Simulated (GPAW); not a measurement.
Entries from a set of simulations; values are calculated unless marked as measured.

**STM contrast on 1T-FeClI monolayer**

The cell holds 3 atoms: 1 I, 1 Fe and 1 Cl. Cell: a = 3.818 Å, b = 3.818 Å, c = 20.976 Å, α = 90.0°, β = 90.0°, γ = 120.0°. Vacuum lies along c.

```xyz
3
Lattice="3.8176 0.0000 0.0000 -1.9088 3.3062 0.0000 0.0000 0.0000 20.9764" Properties=species:S:1:pos:R:3
I     1.9088    1.1021    9.0000
Fe    0.0000    0.0000   10.7242
Cl    0.0000    2.2041   11.9764
```

| Quantity | Value |
| --- | --- |
| method | GPAW, PAW setups; slab in vacuum (and 1 further level or step) |
| program | GPAW 26.7.0 |
| settings of one run | mode pw, cutoff 400 eV, PBE, k mesh (9, 9), fermi-dirac smearing, smearing width 0.05 eV, nbands 160, dipole on, probe 6.8 Å, height 3 Å, vac 9 Å, STM (-0.5, 0.5) V, collinear spin, starting moments 0 4 0 μB |
| cost | 3 runs, 15 min in all on 1 thread of Intel Xeon Platinum 8375C at 2.90GHz (Ice Lake), shared host (the runs of this entry) |
| notes | The images are of Tersoff-Hamann type: an s-wave tip, no tip-sample forces, heights closer than in a microscope. The relaxation of atoms and cell ran in a fully periodic cell without the dipole layer, so the atoms of this polar layer felt a small spurious field. One magnetic start was tried; another order may lie lower. The layer’s cell and atoms come from the relaxation; spin-orbit coupling and temperature are left out. |
| work function, upper and lower face | 5.393 and 4.815 eV |
| dipole along the normal | -0.0403 e Å |
| corrugation at -0.5 V | 0.507 Å |
| corrugation at 0.5 V | 0.623 Å |

The corrugation at constant current is largest at 0.5 V, where the tip height varies by 0.62 Å over the cell. Negative sample bias images filled states, positive bias empty ones. The two faces differ by 0.58 eV, the step that the slab's dipole makes (e p/(ε0 A) gives 0.58 eV), so the dipole layer is needed.

[Logs are printed without paths, hosts, clocks, repeated set-up lines and the standing remarks that a program may print on its own settings, such as how far it seeks lower states.]

[Hosts, paths, dates, database ids (printed as entryN), source tags and the programs' standing remarks are cut or masked in the printed files.]
